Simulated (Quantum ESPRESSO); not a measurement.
# Energy and gap at +3 % biaxial strain: 2H-MoSSe, 1 layer

How the rows were computed: Quantum ESPRESSO 7.5 driven by ASE, PBE, GBRV ultrasoft, ESM (bc1); atomic heights clamped; cell area 9.155 Å² at zero strain.

| strain (%) | energy (meV a cell) | gap on the mesh (eV) |
| --- | --- | --- |
| −3 | 100.05 | 1.722 |
| −1.5 | 23.31 | 1.708 |
| 0 | 0.00 | 1.556 |
| +1.5 | 24.33 | 1.328 |

To predict: What are energy and gap at +3 %, and how stiff is the sheet?

**Worked estimate.** About zero, E'' = (23.31 + 24.33 − 2 × 0.00)/1.5² = 21.17 meV per %² and E' = (24.33 − 23.31)/3 = 0.34 meV per %. With E = A K ε², where K = (C11 + C22)/2 + C12 (C11 + C12 for a hexagonal sheet), K = 21.17 × 10/(2 × 9.155) × 16.02 = 185 N/m. The parabola gives E(+3 %) = 0.00 + 3 × (0.34) + 4.5 × 21.17 = 96.3 meV. Continuing the last slope, the gap is 2 × 1.328 − 1.556 = 1.100 eV.

**The withheld run.** E = 90.8 meV and the gap 1.121 eV. The parabola misses by +5.5 meV, too high, since bonds soften under tension. The gap's line misses by −0.021 eV.

**Limits.** Clamped heights stiffen sheets with several planes. Semilocal gap, no spin-orbit coupling.

Run time: 4.7 min on 2 MPI ranks of Arm Neoverse V1, shared host (Quantum ESPRESSO, whole script of 5 runs, PBE, MoSeS, k-mesh 12×12×1, cutoff 40 Ry).
